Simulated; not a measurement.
Two G0W0 runs on MoS2/WS2 (heterobilayer).

The cell holds 6 atoms: 1 Mo, 4 S and 1 W. Its edges and angles: a = 3.116 Å, b = 3.116 Å, c = 41.200 Å, α = 90.0°, β = 90.0°, γ = 120.0°. Regions: layer 1 (MoS2), 3 atoms (1 Mo and 2 S); layer 2 (WS2), 3 atoms (1 W and 2 S). Vacuum lies along c.

```xyz
6
Lattice="3.1164 0.0000 0.0000 -1.5582 2.6989 0.0000 0.0000 0.0000 41.2000" Properties=species:S:1:pos:R:3
Mo    0.0000    1.7992   17.6535
S     1.5582    0.8996   19.2157
S     1.5582    0.8996   16.0906
W     1.5582    0.8996   23.5352
S     0.0000    1.7992   25.1094
S     0.0000    1.7992   21.9615
```

The structure was relaxed with PBEsol-D3(BJ). The runs that relaxed it are not among those shown. Spin-orbit coupling is left out unless a run names it. PAW set soft_1, made with PBE.

The first (start PBEsol, 9×9×1 mesh, 671 empty bands, screening to 90 eV; 1 × NVIDIA H100 80GB HBM3 (shared by 6 runs) with 3 threads of AMD EPYC 7R13 (Zen 3), shared host) gave, on its mesh: starting gap 1.17 eV, G0W0 gap 1.82 eV, mean of 1 + 4πα/V (set by the cell height) 3.71, 1.7 min.

The second gave: starting gap 1.17 eV, G0W0 gap 1.76 eV, mean of 1 + 4πα/V (set by the cell height) 3.76, 42 s.

What was changed in the input? Choose among start, files, mesh, bands and cutoff, frequency model or another key.

Changed: empty bands from 671 to 278 and screening cutoff (eV) from 90.0 to 50. The starting gap stayed, which rules out the functional and points to the GW step. Other changes could give like numbers; this is the one that was made.

Limits: not at the basis limit; coarse mesh for a sheet; no spin-orbit coupling.

[Paths, hosts, dates, memory and timing lines, banners, echoed tables and standing remarks are left out of the program output.]

[Logs are printed without paths, hosts, clocks, repeated set-up lines and the standing remarks that a program may print on its own settings, such as how far it seeks lower states.]

[Runs of the session that timed out or met a known fault of the program may be left out.]

[Cells called generated may have been cut or substituted from an entry of the Crystallography Open Database or the Materials Project.]

[Hosts, paths, dates, database ids (printed as entryN), source tags and the programs' standing remarks are cut or masked in the printed files.]
